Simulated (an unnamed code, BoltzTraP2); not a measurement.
**Carriers in Ca2TeSe (invented, alpha-NaFeO2 type)**

Aim: where do the bands of Ca2TeSe (invented, alpha-NaFeO2 type) have their extrema, how heavy are electrons and holes, and what Seebeck coefficient follows?

Method: DFT PBEsol, scalar-relativistic, plane waves, PAW, in the unnamed code.

### 1. The structure

It takes space group R-3m (No. 166, trigonal). The conventional cell has a = 4.377 Å, b = 4.377 Å, c = 21.443 Å, α = 90.00°, β = 90.00°, γ = 120.00°. Nearest to Se lie 6 Ca at 3.09 Å. Nearest to Te lie 6 Ca at 3.09 Å. Nearest to Ca lie 3 Se at 3.09 Å and 3 Te at 3.09 Å. Farther neighbours and most contacts between anions are not listed.

### 2. A first look on a coarse mesh

A cheap first run: it tells metal from semiconductor and sets the mesh and the occupations of what follows.

The input, input.yaml:

```yaml
crystal:
  lattice:
    - [2.188495, 1.263528, 7.147596]
    - [-2.188495, 1.263528, 7.147596]
    - [0.0, -2.527057, 7.147596]
  atoms:
    - { symbol: Se, position: [1.0, 0.0, 0.0] }
    - { symbol: Te, position: [0.5, 0.5, 0.5] }
    - { symbol: Ca, position: [0.25, 0.25, 0.25] }
    - { symbol: Ca, position: [0.75, 0.75, 0.75] }
kpoints:
  mp_grid: { grid: [6, 6, 6] }
hamiltonian:
  xc: pbesol
scf:
  occupations: { method: gaussian, width: 0.1 }
output:
  forces: true
  stress: true
  eigenvalues: true
```

On the command line:

```
$ dft run input.yaml --threads 2 --pin off --max-ram 5120MiB --backend cpu --events-out ev --progress --plain --runs-dir out
```

Numbers of over 12 decimals in the logs are rounded to 6 here.

The program printed:

```text
basis.fft_grid_basis auto: the FFT boxes are laid along the combinations [[1, 0, -1], [0, 1, -1], [0, 0, 1]] of the cell's own vectors, 4.377, 4.377 and 7.581 Å long. The dense box has 30×30×54 points. Along the cell's own vectors, as sized, it would have 54×54×54, 3.24 times as many. Of the 12 symmetry operations that the crystal satisfies within crystal.symmetry.tolerance (time reversal apart; of a slab, those that [...]
Engine: dft, x86_64-unknown-linux-gnu
Pseudopotentials: kind: paw
Pseudopotential: Se, paw, valence charge 16, recommended cutoff 420 eV (normal), Se.paw
Pseudopotential: Te, paw, valence charge 16, recommended cutoff 420 eV (normal), Te.paw
Pseudopotential: Ca, paw, valence charge 10, recommended cutoff 420 eV (normal), Ca.paw
Functional definition: PBEsol
  exchange = pbesol_x
  correlation = pbesol_c
Crystal: 4 atoms, lattice volume = 118.588 Å³
Basis set: ecut = 420 eV, 2309 PW (Γ), FFT grids on a1−a3, a2−a3, a3, exchange–correlation on 60×60×108 points (8 copies of the dense FFT grid, shifted against one another)
Bands: 32, of which v1, the nominal top of the filled ones, is band 26 counted from 1 (25 counted from 0)
Symmetry: 12 space group operations
Space group: R-3m (ITA 166), of the structure as read, at distance tolerance 4.9e-5 Å
k-points: 32 of 216
Non-local potential: Se, projectors of the file, l = 0: 2, l = 1: 2, l = 2: 3, l = 3: 1
Non-local potential: Te, projectors of the file, l = 0: 2, l = 1: 2, l = 2: 2, l = 3: 2
Non-local potential: Ca, projectors of the file, l = 0: 3, l = 1: 2, l = 2: 2
PAW form: soft (Blöchl's): semilocal exchange-correlation on the pseudo side does not see the compensation charge
PAW frozen core: Se, regenerated for the run's functional, and the local potential with it (the file was generated under x = pbe(κ = 0.804, μ = 0.219515), c = pbe(β = 0.066725))
PAW frozen core: Te, regenerated for the run's functional, and the local potential with it (the file was generated under x = pbe(κ = 0.804, μ = 0.219515), c = pbe(β = 0.066725))
PAW frozen core: Ca, regenerated for the run's functional, and the local potential with it (the file was generated under x = pbe(κ = 0.804, μ = 0.219515), c = pbe(β = 0.066725))
PAW one-centre angular grid: Se, 590 points (default); XC on 64 Gauss nodes
PAW one-centre angular grid: Te, 590 points (default); XC on 64 Gauss nodes
PAW one-centre angular grid: Ca, 110 points (default); XC on 64 Gauss nodes
Initial density: superposition of atomic densities (neutral atoms: chi_scale 0, normalization atom), corrected by the library's trained network
Initial wavefunctions: pseudopotential atomic-orbital guess
Functional: x = pbesol(κ = 0.804, μ = 0.123457), c = pbesol(β = 0.046)
SCF iter   1: F=—  HF=-15920.395693 eV  |F-HF|=—  |Δ(HF+E_count)|=         —  Δρ=2.72e-3  dr2=1.25e-2  ethr=1.77e-3  ⟨swp⟩=9.0  Hψ=5664  notcnv=0
preconditioner: auto → Resta (q_TF=auto, 2.378 Å⁻¹)  ε∞=4.0  [insulator: Δε(μ)=1.662 eV  Ē_g=7.869 eV  σ=0.100 eV  W_gap=1.00  n_scr=28 (ndim 8)  ℏωp=13.6 eV  f_vac=0.001  D(μ)=0.00/eV (n_scr^D=0)  ε∞_Penn≈4.0]
SCF iter   2: F=—  HF=-15920.392306 eV  |F-HF|=—  |Δ(HF+E_count)|=   3.39e-3  Δρ=1.34e-3  dr2=3.08e-3  ethr=2.40e-5  ⟨swp⟩=2.9  Hψ=2095  notcnv=0  defer=4
SCF iter   3: F=—  HF=-15920.391880 eV  |F-HF|=—  |Δ(HF+E_count)|=   4.26e-4  Δρ=3.84e-4  dr2=2.01e-4  ethr=5.93e-6  ⟨swp⟩=2.1  Hψ=1241  notcnv=0  defer=2
automatic band count: iteration 3 solves 31 bands in place of 32: the levels show a gap, and the empty bands left out lie too high to hold charge; the band table lists the bands solved (type scf.n_extra_bands for more)
SCF iter   4: F=—  HF=-15920.391929 eV  |F-HF|=—  |Δ(HF+E_count)|=   4.88e-5  Δρ=1.18e-4  dr2=1.66e-5  ethr=3.87e-7  ⟨swp⟩=2.7  Hψ=1786  notcnv=0  defer=2
SCF iter   5: F=—  HF=-15920.391936 eV  |F-HF|=—  |Δ(HF+E_count)|=   6.95e-6  Δρ=2.80e-5  dr2=1.25e-6  ethr=3.20e-8  ⟨swp⟩=2.0  Hψ=1802  notcnv=0  defer=2
SCF iter   6: F=—  HF=-15920.391936 eV  |F-HF|=—  |Δ(HF+E_count)|=   9.90e-8  Δρ=1.01e-5  dr2=1.34e-7  ethr=2.40e-9  ⟨swp⟩=2.0  Hψ=1799  notcnv=0  defer=2
SCF iter   7: F=-15920.391936 eV  HF=-15920.391936 eV  |F-HF|=3.32e-9  |Δ(HF+E_count)|=   6.77e-8  Δρ=2.59e-6  dr2=1.05e-8  ethr=1.92e-10  ⟨swp⟩=8.2  Hψ=4266  notcnv=0
SCF 1 converged in 7 iterations: F = -15920.391936 eV  dr2 = 1.05e-8
  greatest PAW one-centre occupation: 1.000 electrons in one spin orbital (limit 2), on the Se atom at site 0 (counted from 0), in its partial waves of l = 2
SCF converged after 7 iterations
Free energy (F): -15920.391936 eV
Harris-Foulkes:  -15920.391936 eV  (|F-HF|=3.32e-9)
Internal energy: -15920.391936 eV  (E = F + TS)
E sigma→0 (E₀):  -15920.391936 eV
Fermi energy:    7.609811 eV
--- Per-component energies (eV) ---
  E_band       = -937.419867
  E_kinetic    = 855.607270
  E_local      = -5359.377585  (includes V_loc(G=0)·N_el)
  E_nonlocal   = -771.606091
  E_hartree    = 2587.750422
  E_xc         = -499.654784
  E_vxc        = -544.682487  (∫ρ·V_xc dr)
  E_paw        = -8126.552380  (= ΣΔE_a)
  E_vpaw       = -292.860522  (= ΣTr[D̂ρ^β])
  E_aug_tail   = -0.000759  (compensation charges beyond the density's cutoff)
  E_ewald      = -4608.178885
  E_core_change = 1.620854  (= ΣΔE_core)
  E_smearing   = -0.000000  (= −TS)
  E_closure    = 0.000000  (closes the sum)
  Σ components = -15920.391936   (vs F -15920.391936, Δ=0.00e0)
--- Forces (eV/Å), atoms counted from 1 ---
  atom   1  Se    -0.00000000    -0.00000000    -0.00000000
  atom   2  Te    -0.00000000     0.00000000    -0.00000000
  atom   3  Ca     0.00000000    -0.00000002     0.85647180
  atom   4  Ca    -0.00000000     0.00000002    -0.85647180
  max |Σ_I F_I| component: 1.11e-16 eV/Å
--- Stress (GPa, compression-positive) ---
       -1.803405       0.000000      -0.000000
        0.000000      -1.803405       0.000000
       -0.000000       0.000000      -1.896278
  P = ⅓ Tr σ = -1.8344 GPa (-18.344 kbar)
--- Band table (eV; the first three rows and the last of 32) ---
  k-point 0: bands = [... 22 lower, 5.6193, 6.7461, 6.7642, 6.7642, 9.5939, 9.9765, 10.0102, 10.0102, ... 1 higher]
  k-point 1: bands = [... 22 lower, 5.6093, 5.6469, 6.4068, 6.4519, 9.7955, 10.1050, 10.4912, 10.6701, ... 1 higher]
  k-point 2: bands = [... 22 lower, 4.7143, 5.6002, 5.7719, 5.9703, 9.5439, 10.2483, 10.9318, 11.1301, ... 1 higher]
  k-point 31: bands = [... 22 lower, 6.0324, 6.0324, 6.1491, 6.1491, 9.9664, 10.0114, 10.5363, 10.5363, ... 1 higher]
```

It took 2.2 s on 2 threads of Intel Xeon Platinum 8488C (Sapphire Rapids), shared host; peak memory 0.49 GiB.

In the SCF lines HF is the Harris–Foulkes energy and dr2 the Hartree energy of the density residual, in eV; the loop may stop once dr2 is under the threshold and the program's other checks hold. Hψ counts applications of the Hamiltonian.

This step gave:

* free energy: -15920.3919 eV
* pressure: -1.834 GPa
* energy per atom: -3980.0980 eV
* volume per atom: 29.65 Å³
* VBM k: 0, 0, 0
* CBM k: 0, -0.5, -0.5
* gap on the ground-state mesh: 1.694 eV
* direct gap on the ground-state mesh: 2.693 eV

Force by atom:

| atom | x (eV/Å) | y (eV/Å) | z (eV/Å) | size |
| --- | --- | --- | --- | --- |
| Se1 | 0.000 | 0.000 | 0.000 | 0.000 |
| Te2 | 0.000 | 0.000 | 0.000 | 0.000 |
| Ca3 | 0.000 | 0.000 | 0.856 | 0.856 |
| Ca4 | 0.000 | 0.000 | -0.856 | 0.856 |

The cell starts stretched (-1.8 GPa), and the mesh shows a gap of 1.69 eV.

### 3. Rough relaxation

The start is far from rest, so a rough relaxation on the coarse mesh comes first.

input.yaml: that of step 2 with these lines changed.

```diff
@@ -20 +20,6 @@
   eigenvalues: true
+relax:
+  adjacent_minimum: "off"
+  f_tol: 0.05
+  max_steps: 80
+  cell: { stress_tol: 0.5 }
```

The program printed:

```text
[...]
Crystal: 4 atoms, lattice volume = 118.588 Å³
Basis set: ecut = 420 eV, 2309 PW (Γ), FFT grids on a1−a3, a2−a3, a3, exchange–correlation on 60×60×108 points (8 copies of the dense FFT grid, shifted against one another)
Bands: 32, of which v1, the nominal top of the filled ones, is band 26 counted from 1 (25 counted from 0)
Symmetry: 12 space group operations
[...]
k-points: 32 of 216
[...]
SCF iter   1: F=—  HF=-15920.395693 eV  |F-HF|=—  |Δ(HF+E_count)|=         —  Δρ=2.72e-3  dr2=1.25e-2  ethr=1.77e-3  ⟨swp⟩=9.0  Hψ=5664  notcnv=0
[...]
SCF iter   7: F=-15920.391936 eV  HF=-15920.391936 eV  |F-HF|=3.35e-9  |Δ(HF+E_count)|=   6.79e-8  Δρ=2.59e-6  dr2=1.05e-8  ethr=1.92e-10  ⟨swp⟩=9.4  Hψ=4689  notcnv=0
SCF 1 converged in 7 iterations: F = -15920.391936 eV  dr2 = 1.05e-8
[...]
relax step   1: F+E_penalty+E_count = -15920.39193634 eV  Δ(F+E_penalty+E_count) = +0.000e0 eV  max|allowed force component| = 8.565e-1 eV/Å  Δτ_max = 0.0000 Å  P = -1.834 GPa  Ω = 118.588 Å³  (7 SCF iters, dr2 threshold 1.00e-7 eV, accepted)
Crystal: 4 atoms, lattice volume = 113.992 Å³
Basis set: ecut = 420 eV, 2243 PW (Γ), FFT grids on a1−a3, a2−a3, a3, exchange–correlation on 60×60×108 points (8 copies of the dense FFT grid, shifted against one another)
[...]
iter 1 solved again at ethr=3.17e-4 eV; its pass at ethr=3.10e-3 eV (dr2=1.65e-1 eV) is discarded
[...]
SCF iter   7: F=-15920.484621 eV  HF=-15920.484621 eV  |F-HF|=3.18e-8  |Δ(HF+E_count)|=   2.02e-7  Δρ=6.88e-6  dr2=1.09e-7  ethr=7.69e-10  ⟨swp⟩=7.7  Hψ=4741  notcnv=0
SCF 2 converged in 7 iterations: F = -15920.484621 eV  dr2 = 1.09e-7
relax step   2: F+E_penalty+E_count = -15920.48462133 eV  Δ(F+E_penalty+E_count) = -9.268e-2 eV  max|allowed force component| = 6.106e-1 eV/Å  Δτ_max = 0.1950 Å  P = -0.635 GPa  Ω = 113.992 Å³  energy of the carried Pulay correction = +2.925e-4 eV  (7 SCF iters, dr2 threshold 4.00e-7 eV, accepted)
Crystal: 4 atoms, lattice volume = 113.943 Å³
[...]
SCF iter   6: F=-15920.531491 eV  HF=-15920.531491 eV  |F-HF|=3.74e-8  |Δ(HF+E_count)|=   7.92e-7  Δρ=1.07e-5  dr2=1.59e-7  ethr=7.69e-10  ⟨swp⟩=5.1  Hψ=4305  notcnv=0
SCF 3 converged in 6 iterations: F = -15920.531491 eV  dr2 = 1.59e-7
relax step   3: F+E_penalty+E_count = -15920.53149061 eV  Δ(F+E_penalty+E_count) = -4.687e-2 eV  max|allowed force component| = 2.302e-2 eV/Å  Δτ_max = 0.0745 Å  P = -0.600 GPa  Ω = 113.943 Å³  energy of the carried Pulay correction = +2.957e-4 eV  (6 SCF iters, dr2 threshold 4.00e-7 eV, accepted)
[...]
relax step   4: F+E_penalty+E_count = -15920.53445304 eV  Δ(F+E_penalty+E_count) = -2.962e-3 eV  max|allowed force component| = 8.010e-3 eV/Å  Δτ_max = 0.0035 Å  P = -0.186 GPa  Ω = 112.894 Å³  energy of the carried Pulay correction = +3.641e-4 eV  (5 SCF iters, dr2 threshold 4.00e-7 eV, accepted)
Basis set: ecut = 420 eV, 2171 PW (Γ), FFT grids on a1−a3, a2−a3, a3, exchange–correlation on 60×60×100 points (8 copies of the dense FFT grid, shifted against one another)
[...]
SCF iter   4: F=-15920.534099 eV  HF=-15920.534099 eV  |F-HF|=2.47e-10  |Δ(HF+E_count)|=   8.18e-9  Δρ=9.53e-7  dr2=1.61e-9  ethr=7.69e-12  ⟨swp⟩=6.3  Hψ=4495  notcnv=0
SCF 5 converged in 4 iterations: F = -15920.534099 eV  dr2 = 1.61e-9
relax step   5: F+E_penalty+E_count = -15920.53409883 eV  Δ(F+E_penalty+E_count) = +3.542e-4 eV  max|allowed force component| = 8.009e-3 eV/Å  Δτ_max = 0.0000 Å  P = -0.187 GPa  Ω = 112.894 Å³  stress off target by 1.98e-1 GPa  SCF on the basis re-selected at this cell (its energy is not comparable with the rows above)  (4 SCF iters)
basis re-selected at this cell: Δ(F+E_penalty+E_count) = +3.542e-4 eV, ΔP = -0.001 GPa vs the last step (what re-selecting the basis moved, of the pressure what is left beyond the Pulay correction that the steps carried, after the strain that the cell walked since its last selection, with what the two solves' SCF thresholds leave and, on support functions, any second-order correction that the steps lacked; it is no measure of the basis error at this ecutwfc). The dense FFT grid was sized anew with the basis: this SCF ran on 30×30×50 points, the steps before it on 30×30×54, so part of this shift can come from that change (see relax.cell in the input reference). [rest of the remark cut]
SCF converged after 4 iterations
Free energy (F): -15920.534099 eV
[...]
Internal energy: -15920.534099 eV  (E = F + TS)
E sigma→0 (E₀):  -15920.534099 eV
Fermi energy:    8.244935 eV
[...]
--- Forces (eV/Å), atoms counted from 1 ---
  atom   1  Se     0.00000000     0.00000000     0.00000000
  atom   2  Te    -0.00000000    -0.00000000     0.00000000
  atom   3  Ca     0.00000000    -0.00000000     0.00800901
  atom   4  Ca    -0.00000000     0.00000000    -0.00800901
  max |Σ_I F_I| component: 1.73e-18 eV/Å
--- Stress (GPa, compression-positive) ---
       -0.181419       0.000000      -0.000000
        0.000000      -0.181419       0.000000
       -0.000000       0.000000      -0.197912
  P = ⅓ Tr σ = -0.1869 GPa (-1.869 kbar)
--- Band table (eV; the first three rows and the last of 32) ---
  k-point 0: bands = [... 22 lower, 5.8887, 7.2789, 7.5608, 7.5608, 10.1964, 10.5705, 10.5705, 10.5966, ... 2 higher]
  k-point 1: bands = [... 22 lower, 5.8634, 6.3862, 6.9239, 7.2300, 10.3505, 10.7395, 11.0926, 11.1538, ... 2 higher]
  k-point 2: bands = [... 22 lower, 5.1550, 5.7989, 6.2580, 6.7712, 10.0940, 10.8091, 11.6910, 11.7804, ... 2 higher]
  k-point 31: bands = [... 22 lower, 6.0656, 6.0656, 7.1481, 7.1481, 10.4749, 10.7265, 11.1099, 11.1099, ... 2 higher]
--- Relaxed structure (4 steps of the walk, 4 accepted, 1 SCFs on fresh bases) ---
  F+E_penalty+E_count = -15920.53409883 eV   max|allowed force component| = 8.009e-3 eV/Å   (the final SCF, on the basis selected at the relaxed cell)
  cell:  # Å, volume = 112.8935 Å³
    - [2.149622, 1.241085, 7.052678]
    - [-2.149622, 1.241085, 7.052678]
    - [0, -2.482170, 7.052678]
  atoms:
    - { symbol: Se, position: [1.000000, -5.551115123125783e-17, 0.0] }
    - { symbol: Te, position: [0.500000, 0.500000, 0.500000] }
    - { symbol: Ca, position: [0.255460, 0.255460, 0.255460] }
    - { symbol: Ca, position: [0.744540, 0.744540, 0.744540] }
```

It took 11 s on 2 threads; peak memory 0.53 GiB.

The steps of the relaxation:

| step | energy less that of the first step (eV) | largest force component (eV/Å) | pressure (GPa) | volume (Å³) |
| --- | --- | --- | --- | --- |
| 1 | 0.0000 | 0.8565 | -1.83 | 118.59 |
| 2 | -0.0927 | 0.6106 | -0.64 | 113.99 |
| 3 | -0.1396 | 0.0230 | -0.60 | 113.94 |
| 4 | -0.1425 | 0.0080 | -0.19 | 112.89 |
| 5* | -0.1422 | 0.0080 | -0.19 | 112.89 |

Relaxation steps marked * repeat the geometry before them on a plane-wave basis chosen anew for their cell, so energy and pressure can jump there.

Forces are held to the 12 operations that the run works with; a distortion that breaks them can't arise in this run.

| conventional cell, symmetrised | before | after | change |
| --- | --- | --- | --- |
| a (Å) | 4.377 | 4.299 | -1.8 % |
| b (Å) | 4.377 | 4.299 | -1.8 % |
| c (Å) | 21.443 | 21.158 | -1.3 % |
| volume (Å³/atom) | 29.65 | 28.22 | -4.8 % |

The atoms that moved most (Å, as changes of fractional coordinates times the final cell):

```csv
atom,dx,dy,dz,length
Ca4,0.000,0.000,-0.116,0.116
Ca3,0.000,0.000,0.116,0.116
```

Final coordinates:

```xyz
4
Lattice="2.1496 1.2411 7.0527 -2.1496 1.2411 7.0527 0.0000 -2.4822 7.0527" Properties=species:S:1:pos:R:3 pbc="T T T"
Se    2.1496    1.2411    7.0527
Te    0.0000    0.0000   10.5790
Ca    0.0000    0.0000    5.4050
Ca    0.0000    0.0000   15.7530
```

This step gave:

* free energy: -15920.5341 eV
* pressure: -0.1869 GPa
* energy per atom: -3980.1335 eV
* volume per atom: 28.22 Å³
* gap on the ground-state mesh: 1.371 eV
* direct gap on the ground-state mesh: 2.318 eV

The relaxation ends with a largest force component of 0.0080 eV/Å and a pressure of -0.19 GPa.

### 4. Relaxing the structure

Band edges move by tens of meV for each per cent of volume, so cell and ions are relaxed before anything is read from the bands.

The input, input.yaml:

```yaml
crystal:
  lattice:
    - [2.1496221451, 1.2410847597, 7.0526782701]
    - [-2.1496221451, 1.2410847597, 7.0526782701]
    - [0.0, -2.4821700127, 7.0526781833]
  atoms:
    - { symbol: Se, position: [1.0, 0.0, 0.0] }
    - { symbol: Te, position: [0.5, 0.5, 0.5] }
    - { symbol: Ca, position: [0.2554602373, 0.2554602373, 0.2554602373] }
    - { symbol: Ca, position: [0.7445397627, 0.7445397627, 0.7445397627] }
kpoints:
  mp_grid: { grid: [9, 9, 9] }
hamiltonian:
  xc: pbesol
scf:
  occupations: { method: gaussian, width: 0.02 }
output:
  forces: true
  stress: true
  eigenvalues: true
relax:
  adjacent_minimum: "off"
  f_tol: 0.005
  max_steps: 80
  cell: { stress_tol: 0.05 }
```

The program printed:

```text
[...]
Crystal: 4 atoms, lattice volume = 112.894 Å³
Basis set: ecut = 420 eV, 2171 PW (Γ), FFT grids on a1−a3, a2−a3, a3, exchange–correlation on 60×60×100 points (8 copies of the dense FFT grid, shifted against one another)
Bands: 32, of which v1, the nominal top of the filled ones, is band 26 counted from 1 (25 counted from 0)
Symmetry: 12 space group operations
[...]
--- Relaxed structure (4 steps of the walk, 4 accepted, 1 SCFs on fresh bases) ---
[...]
cell:  # Å, volume = 112.4233 Å³
    - [2.146511, 1.239288, 7.043678]
    - [-2.146511, 1.239288, 7.043678]
    - [0, -2.478577, 7.043678]
  atoms:
    - { symbol: Se, position: [1.0, 1.1102230246251565e-16, 0.0] }
    - { symbol: Te, position: [0.500000, 0.500000, 0.5] }
    - { symbol: Ca, position: [0.255538, 0.255538, 0.255538] }
    - { symbol: Ca, position: [0.744462, 0.744462, 0.744462] }
[key lines of the parts left out:]
SCF converged after 4 iterations
Free energy (F): -15920.536233 eV
Fermi energy:    8.310288 eV
P = ⅓ Tr σ = -0.0099 GPa (-0.099 kbar)
```

The job ended after 24 s (2 threads; peak memory 0.64 GiB).

Step by step:

```csv
step,energy less that of the first step (eV),largest force component (eV/Å),pressure (GPa),volume (Å³)
1,0.0000,0.0094,-0.20,112.89
2,-0.0003,0.0106,0.06,112.25
3,-0.0003,0.0063,0.01,112.38
4,-0.0003,0.0020,-0.01,112.42
5*,-0.0003,0.0020,-0.01,112.42
```

Relaxation steps marked * repeat the geometry before them on a plane-wave basis chosen anew for their cell, so energy and pressure can jump there.

Forces are held to the 12 operations that the run works with; a distortion that breaks them can't arise in this run.

| conventional cell, symmetrised | before | after | change |
| --- | --- | --- | --- |
| a (Å) | 4.299 | 4.293 | -0.1 % |
| b (Å) | 4.299 | 4.293 | -0.1 % |
| c (Å) | 21.158 | 21.131 | -0.1 % |
| volume (Å³/atom) | 28.22 | 28.11 | -0.4 % |

The relaxed structure:

```xyz
4
Lattice="2.1465 1.2393 7.0437 -2.1465 1.2393 7.0437 0.0000 -2.4786 7.0437" Properties=species:S:1:pos:R:3 pbc="T T T"
Se    2.1465    1.2393    7.0437
Te    0.0000    0.0000   10.5655
Ca    0.0000    0.0000    5.3998
Ca    0.0000    0.0000   15.7313
```

This step gave:

```yaml
free_energy: -15920.5362 eV
pressure: -0.009945 GPa
energy_per_atom: -3980.1341 eV
volume_per_atom: 28.11 Å³
cbm_k: 0.1111, -0.4444, -0.4444
gap_on_the_ground_state_mesh: 1.391 eV
direct_gap_on_the_ground_state_mesh: 2.325 eV
```

(Continued in part 2 of 3.)

[Launcher and loader lines and one remark on files are left out of these logs.]

[Logs are printed without paths, hosts, clocks, repeated set-up lines and the standing remarks that a program may print on its own settings, such as how far it seeks lower states.]

[Hosts, paths, dates, database ids (printed as entryN), source tags and the programs' standing remarks are cut or masked in the printed files.]
